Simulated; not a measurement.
# CdS monolayer under uniaxial strain along a, the zigzag direction, with the width clamped, part 2 of 3

Wanted: the shifts of the zone-centre modes of CdS monolayer with strain.

DFT PBE, scalar-relativistic, plane waves, PAW; PAW set soft_1.

So far: The structure; Bringing the structure to rest.

## (3) Tight relaxation

Phonons need small forces and stress, so the relaxation is finished with tight tolerances on 9×9×1 k points.

input.yaml

```yaml
crystal:
  lattice:
    - [4.2501498153, 0.0, 0.0]
    - [-2.1250749077, 3.6807377099, 0.0]
    - [0.0, 0.0, 23.8]
  atoms:
    - { symbol: Cd, position: [0.3333333333, 0.6666666667, 0.4201680672] }
    - { symbol: S, position: [0.6666666667, 0.3333333333, 0.4201680672] }
  periodic: [true, true, false]
kpoints:
  mp_grid: { grid: [9, 9, 1] }
hamiltonian:
  xc: pbe
  pseudopotentials: { kind: paw, paw: { folder: soft_1 } }
scf:
  occupations: { method: fixed }
output:
  forces: true
  stress: true
  eigenvalues: true
  write_density: true
  write_potential: true
  elf: true
  volumetric_format: npy
relax:
  adjacent_minimum: "off"
  f_tol: 0.001
  max_steps: 60
  cell: { stress_2d_tol: 0.002 }
```

Launch:

```bash
> dft run input.yaml --threads 4 --pin off --max-ram 16384MiB --backend cpu --events-out ev --progress --plain --runs-dir out
```

Numbers of over 12 decimals in the logs are rounded to 6 here.

What it wrote:

```text
[...]
Crystal: 2 atoms, lattice volume = 372.320 Å³
Basis set: ecut = 420 eV, 7249 PW (Γ), exchange–correlation on 60×60×320 points (8 copies of the dense FFT grid, shifted against one another)
Bands: 17, of which v1, the nominal top of the filled ones, is band 13 counted from 1 (12 counted from 0)
Symmetry: 12 space group operations
[...]
k-points: 12 of 81 (time reversal used)
[...]
° read free of the cell's end (the report's vacuum.weakly_bound_levels)
--- Relaxed structure (1 steps of the walk, 1 accepted, 1 SCFs on fresh bases) ---
[...]
cell:  # Å, volume = 372.3197 Å³
    - [4.250150, 2.886749366579858e-11, 0.0]
    - [-2.125075, 3.680738, 0.0]
    - [0.0, 0.0, 23.8]
  atoms:
    - { symbol: Cd, position: [0.333333, 0.666667, 0.420168] }
    - { symbol: S, position: [0.666667, 0.333333, 0.420168] }
[key lines of the parts left out:]
SCF converged after 9 iterations
Free energy (F): -9157.403894 eV
Fermi energy:    -5.774875 eV
P = ½ c Tr σ = 0.0008 N/m
```

The job ended after 6.4 s (4 threads of Arm Neoverse V1, shared host; peak memory 0.6 GiB).

Little changed from the start: no atom moved by 0.005 Å and no cell edge by 0.1 %.

ELF in the ab plane at fractional z = 0.420, with atoms of Cd and S within 0.2 Å of it. It is the smooth field of the valence electrons, not physical close to the nuclei.

Ten even steps from '0' (0.01) to '9' (0.93), each cell a mean:
```
00011122111000
00122332211000
11234553211111
21247973212333
22369963235665
22468632478887
22344324787787
22232248842687
21222378400587
21113686102786
11114786336864
00025788888742
00024688876410
00013444443100
```
Columns run along a (4.3 Å), rows up along b (4.3 Å). Atoms in or near the plane, at fractional coordinates: Cd at (0.33, 0.67), S at (0.67, 0.33).

Electrostatic potential energy in the ab plane at fractional z = 0.420, with atoms of Cd and S within 0.2 Å of it. With pseudopotentials it is smooth inside the atoms' cores, unlike the true potential.

Ten even steps from '_' (-46 eV) to '@' (-1 eV), each cell a mean:
```
@@@@@@@@%%##****##%%@@@@@@@@
@@@@@@%%**======**%%@@@@@@@@
@@@@##++--::::--++%%@@@@@@@@
@@%%++--....::--**%%@@@@@@@@
%%##==::....::==##@@@@@@@@@@
%%++--::..::--**%%%%######%%
##++------==++%%##==::::++##
%%**++==++##%%**::______==##
%%%%####%%%%%%--__....__==%%
@@@@@@@@@@%%**____::__::##@@
@@@@@@@@@@%%++______..**%%@@
@@@@@@@@@@%%**::..--**%%@@@@
@@@@@@@@@@@@%%####%%@@@@@@@@
@@@@@@@@@@@@%%%%%%@@@@@@@@@@
```
Columns run along a (4.3 Å; values clipped at the 3rd and 97th percentile), rows up along b (4.3 Å). Atoms in or near the plane, at fractional coordinates: Cd at (0.33, 0.67), S at (0.67, 0.33).

Valence density in the ab plane at fractional z = 0.420, with atoms of Cd and S within 0.2 Å of it. It is the smooth field of the valence electrons, not physical close to the nuclei.

Ten steps, logarithmic in the rise over the least value, from '_' (0 e/Å³) to '@' (23 e/Å³), each cell a mean:
```
________..::::::::..________
______..--++++==::..________
____..==**%%##**--..________
__..==##@@@@%%**--..________
..::++%%@@@@%%++::..........
::--**%%@@%%**--::::::::::::
::--**####++--::::--------::
::::--==--::::------------::
....::::....::----::::----::
..______....::--::..----::..
________..::----------::..__
________..::::------::..____
________....::----::..______
________....::::::....______
```
Columns run along a (4.3 Å), rows up along b (4.3 Å). Atoms in or near the plane, at fractional coordinates: Cd at (0.33, 0.67), S at (0.67, 0.33).

The forces vanish by symmetry, within the tolerances set.

## (4) Modes at rest

Phonons follow from the second derivative of the energy, found here by linear response.

The modes at rest are the reference of the series.

input.yaml, the sections that differ from step 3:

```yaml
output:
  eigenvalues: true
phonons:
  method: dfpt
# crystal, kpoints, hamiltonian, scf: as in step 3
# relax: removed
```

What it wrote:

```text
Warning: crystal.symmetry: narrowed to the stabiliser of the run's FFT grids — unitary ops 12 → 6. A phonons.method: dfpt run fills in the rows of the dynamical matrix that it does not solve by its symmetry operations, which is exact only for operations that map its FFT grids onto themselves: filled in by any other, the frequencies could depend on the order in which like atoms are typed, or, by more than the grids' own error, on where the crystal sits among the grids' points. Excluded: 6 operations. The run can therefore solve more perturbations, solve them on more k-points, or both, and cost more. [rest of the remark cut]
[...]
Crystal: 2 atoms, lattice volume = 372.320 Å³
Basis set: ecut = 420 eV, 7249 PW (Γ), exchange–correlation on 60×60×320 points (8 copies of the dense FFT grid, shifted against one another)
Bands: 17, of which v1, the nominal top of the filled ones, is band 13 counted from 1 (12 counted from 0)
Symmetry: 12 space group operations
k-points: 25 of 81 (irreducible under 2 space group operations, time reversal used)
[...]
SCF iter   1: F=—  HF=-9158.192229 eV  |F-HF|=—  |Δ(HF+E_count)|=         —  Δρ=1.69e-2  dr2=2.45e0  ethr=3.10e-3  ⟨swp⟩=7.4  Hψ=2458  notcnv=0  defer=46
[...]
SCF iter   9: F=-9157.403894 eV  HF=-9157.403894 eV  |F-HF|=9.09e-12  |Δ(HF+E_count)|=  7.55e-10  Δρ=7.37e-8  dr2=1.52e-11  ethr=1.00e-12  ⟨swp⟩=23.0  Hψ=4497  notcnv=0
SCF 1 converged in 9 iterations: F = -9157.403894 eV  dr2 = 1.52e-11
[...]
DFPT response loops at Γ: preconditioner auto → none (the input reference at scf.mixing.eps_inf says where Resta's filter doesn't serve); β = 0.50; Broyden in place of MSR1
SCF converged after 9 iterations
Free energy (F): -9157.403894 eV
[...]
Internal energy: -9157.403894 eV  (E = F + TS)
E sigma→0 (E₀):  -9157.403894 eV
Fermi energy:    -5.774873 eV
[...]
--- Band table (eV; the first three rows and the last of 25) ---
  k-point 0: bands = [... 9 lower, -12.6910, -6.9604, -5.7749, -5.7749, -4.1426, -0.6294 (-0.6311°), -0.3987, 0.5288]
  k-point 1: bands = [... 9 lower, -12.6787, -6.8649, -6.5040, -5.9549, -3.4803, -0.6002 (-0.6011°), -0.2568, 0.6061]
  k-point 2: bands = [... 9 lower, -12.6444, -7.6470, -6.6079, -6.3720, -2.5938, -0.6200 (-0.6201°), 0.0567, 0.8421]
  k-point 24: bands = [... 9 lower, -12.5205, -8.8246, -7.4648, -6.1276, -1.1920, -0.8962, 0.6688, 1.4962]
  ° read free of the cell's end (the report's vacuum.weakly_bound_levels)
--- Phonons (Γ-DFPT): 4 representative perturbations + reference, on 25 of 81 k-points (Σ response iterations 19) ---
  ASR residual: 1.127e-4 → 0.000e0 eV/Å²; symmetrization residual: 1.094e-5 eV/Å²
  The last average, over the group as it would stand without the narrowing to the FFT grids, took up to 8.882e-16 eV/Å² of the zone centre's force constants
  ASR residual per site (eV/Å²): 1.13e-4 1.65e-5
  Γ frequencies (cm⁻¹): 0.00 0.00 0.00 58.64 288.72 288.72
  non-analytic LO–TO correction: not included (Born effective charges unavailable; polar crystals: no LO–TO splitting at Γ)
```

Run time: 24 s. Hardware: 4 threads; peak memory 1 GiB; 89 s of CPU time.

In the SCF lines HF is the Harris–Foulkes energy and dr2 the Hartree energy of the density residual, in eV; the loop may stop once dr2 is under the threshold and the program's other checks hold. Hψ counts applications of the Hamiltonian.

This step gave:

```yaml
sum_rule_residual_before_enforcement: 1.13e-4 eV/Å²
point_group: -6m2
highest_optical_mode_at_the_zone_centre_no_lo_to_term: 288.7 cm⁻¹
lowest_optical_zone_centre_mode: 58.64 cm⁻¹
```

Without the LO-TO term. Patterns of degenerate modes are one choice out of their space. The modes at Γ (shares of kinetic energy by element, %):

| mode | frequency (cm⁻¹) | symmetry | Cd % | S % |
| --- | --- | --- | --- | --- |
| 1 | 0.0 | acoustic | 78 | 22 |
| 2 | 0.0 | acoustic | 78 | 22 |
| 3 | 0.0 | acoustic | 78 | 22 |
| 4 | 58.6 | A2'' | 22 | 78 |
| 5 | 288.7 | E' | 22 | 78 |
| 6 | 288.7 | E' | 22 | 78 |

Displacements in mode 4 (58.6 cm⁻¹), the largest set to 1:
```
Cd1  0.00  0.00 -0.29
S2   0.00  0.00  1.00
```

Displacements in mode 5 (288.7 cm⁻¹), the largest set to 1:
```
Cd1  0.00 -0.29  0.00
S2   0.00  1.00  0.00
```

Before it was imposed, the acoustic sum rule was missed by 1.1e-4 eV/Å². Small misses are needed for a sound result but don't prove that mesh and cutoff are converged. The lowest optical mode is real, 58.6 cm⁻¹.

## (5) Relaxation of a member: uniaxial strain of +5 % along a, the zigzag direction, with the width clamped

The cell takes a uniaxial strain of +5 % along a, the zigzag direction, with the width clamped. The cell is held, and the atoms relax in it.

input.yaml, the sections that differ from step 4:

```yaml
crystal:
  lattice:
    - [4.4626573062, 0.0, 0.0]
    - [-2.2313286531, 3.6807377099, 0.0]
    - [0.0, 0.0, 23.8]
  atoms:
    - { symbol: Cd, position: [0.3305468535, 0.661093707, 0.4201680672] }
    - { symbol: S, position: [0.6694531465, 0.338906293, 0.4201680672] }
  periodic: [true, true, false]
output:
  forces: true
  stress: true
  eigenvalues: true
relax:
  adjacent_minimum: "off"
  f_tol: 0.001
  max_steps: 60
# kpoints, hamiltonian, scf: as in step 4
# phonons: removed
```

What it wrote:

```text
[...]
° read free of the cell's end (the report's vacuum.weakly_bound_levels)
--- Relaxed structure (4 steps of the walk, 4 accepted, 0 SCFs on fresh bases) ---
  F+E_penalty+E_count = -9157.35224952 eV   max|allowed force component| = 2.245e-4 eV/Å
  cell:  # Å, volume = 390.9357 Å³
    - [4.4626573062, 0.0, 0.0]
    - [-2.2313286531, 3.6807377099, 0.0]
    - [0.0, 0.0, 23.8]
  atoms:
    - { symbol: Cd, position: [0.329975, 0.659949, 0.420168] }
    - { symbol: S, position: [0.670025, 0.340051, 0.420168] }
[key lines of the parts left out:]
SCF converged after 2 iterations
Free energy (F): -9157.352250 eV
Fermi energy:    -5.803847 eV
P = ½ c Tr σ = -1.5768 N/m
```

The job ended after 18 s (4 threads; peak memory 0.68 GiB).

No atom moved by 0.005 Å in the relaxation.

Numbers from this step:

* gap on the k-mesh: 1.326 eV
* area per atom: 8.213 Å²

The largest force component left is 0.23 meV/Å.

## (6) Modes of this member: uniaxial strain of +5 % along a, the zigzag direction, with the width clamped

The zone-centre modes follow for uniaxial strain of +5 % along a, the zigzag direction, with the width clamped.

input.yaml, the sections that differ from step 5:

```yaml
crystal:
  lattice:
    - [4.4626573062, 0.0, 0.0]
    - [-2.2313286531, 3.6807377099, 0.0]
    - [0.0, 0.0, 23.8]
  atoms:
    - { symbol: Cd, position: [0.3299745005, 0.659949001, 0.4201680672] }
    - { symbol: S, position: [0.6700254995, 0.340050999, 0.4201680672] }
  periodic: [true, true, false]
output:
  eigenvalues: true
phonons:
  method: dfpt
# kpoints, hamiltonian, scf: as in step 5
# relax: removed
```

What it wrote:

```text
[...]
Crystal: 2 atoms, lattice volume = 390.936 Å³
Basis set: ecut = 420 eV, 7653 PW (Γ), exchange–correlation on 60×60×320 points (8 copies of the dense FFT grid, shifted against one another)
Bands: 17, of which v1, the nominal top of the filled ones, is band 13 counted from 1 (12 counted from 0)
Symmetry: 4 space group operations
k-points: 25 of 81 (irreducible under 2 space group operations, time reversal used)
[...]
SCF iter   1: F=—  HF=-9158.174750 eV  |F-HF|=—  |Δ(HF+E_count)|=         —  Δρ=1.66e-2  dr2=2.60e0  ethr=3.10e-3  ⟨swp⟩=6.9  Hψ=2370  notcnv=0  defer=47
[...]
SCF iter   9: F=-9157.352250 eV  HF=-9157.352250 eV  |F-HF|=2.26e-10  |Δ(HF+E_count)|=  7.26e-10  Δρ=1.49e-7  dr2=6.40e-11  ethr=1.00e-12  ⟨swp⟩=23.4  Hψ=4801  notcnv=0
SCF 1 converged in 9 iterations: F = -9157.352250 eV  dr2 = 6.40e-11
[...]
SCF converged after 9 iterations
Free energy (F): -9157.352250 eV
[...]
Internal energy: -9157.352250 eV  (E = F + TS)
E sigma→0 (E₀):  -9157.352250 eV
Fermi energy:    -5.803849 eV
[...]
--- Band table (eV; the first three rows and the last of 25) ---
  k-point 0: bands = [... 9 lower, -12.7769, -6.8040, -6.0484, -5.8038, -4.4780, -0.6905 (-0.6917°), -0.4081, 0.4914]
  k-point 1: bands = [... 9 lower, -12.7605, -6.7176, -6.5077, -6.2089, -3.8275, -0.6684 (-0.6690°), -0.2828, 0.5722]
  k-point 2: bands = [... 9 lower, -12.7130, -7.5650, -6.5833, -6.4861, -3.0168, -0.6858 (-0.6858°), -0.0385, 0.7004]
  k-point 24: bands = [... 9 lower, -12.6467, -8.7701, -7.3142, -6.0916, -1.4708, -1.0093, 0.5953, 1.4160]
  ° read free of the cell's end (the report's vacuum.weakly_bound_levels)
[...]
ASR residual: 1.447e-4 → 0.000e0 eV/Å²; symmetrization residual: 3.453e-6 eV/Å²
[...]
ASR residual per site (eV/Å²): 1.45e-4 1.29e-4
  Γ frequencies (cm⁻¹): 0.00 0.00 0.00 81.85 243.94 250.13
[...]
```

It took 33 s on 4 threads; peak memory 1 GiB; 2.1 min of CPU time.

This step gave:

* sum-rule residual before enforcement: 1.45e-4 eV/Å²
* point group: mm2
* highest optical mode at the zone centre (no LO-TO term): 250.1 cm⁻¹
* lowest optical zone-centre mode: 81.85 cm⁻¹

Without the LO-TO term. Patterns of degenerate modes are one choice out of their space. The modes at Γ (shares of kinetic energy by element, %):

| mode | frequency (cm⁻¹) | symmetry | Cd % | S % |
| --- | --- | --- | --- | --- |
| 1 | 0.0 | acoustic | 78 | 22 |
| 2 | 0.0 | acoustic | 78 | 22 |
| 3 | 0.0 | acoustic | 78 | 22 |
| 4 | 81.8 | B1 | 22 | 78 |
| 5 | 243.9 | B2 | 22 | 78 |
| 6 | 250.1 | A1 | 22 | 78 |

Displacements in mode 4 (81.8 cm⁻¹), the largest set to 1:
```
Cd1  0.00  0.00 -0.29
S2   0.00  0.00  1.00
```

Displacements in mode 6 (250.1 cm⁻¹), the largest set to 1:
```
Cd1  0.00 -0.29  0.00
S2   0.00  1.00  0.00
```

The lowest optical mode is real, 81.8 cm⁻¹, and the highest lies at 250.1 cm⁻¹.

For the highest optical mode at the zone centre (no LO-TO term), step 4 gave 289 cm⁻¹; this run, with strain 5 %, gives 250 cm⁻¹ (-13 %).

[end of part 2 of 3]

[Logs are printed without paths, hosts, clocks, repeated set-up lines and the standing remarks that a program may print on its own settings, such as how far it seeks lower states.]

[Hosts, paths, dates, database ids (printed as entryN), source tags and the programs' standing remarks are cut or masked in the printed files.]
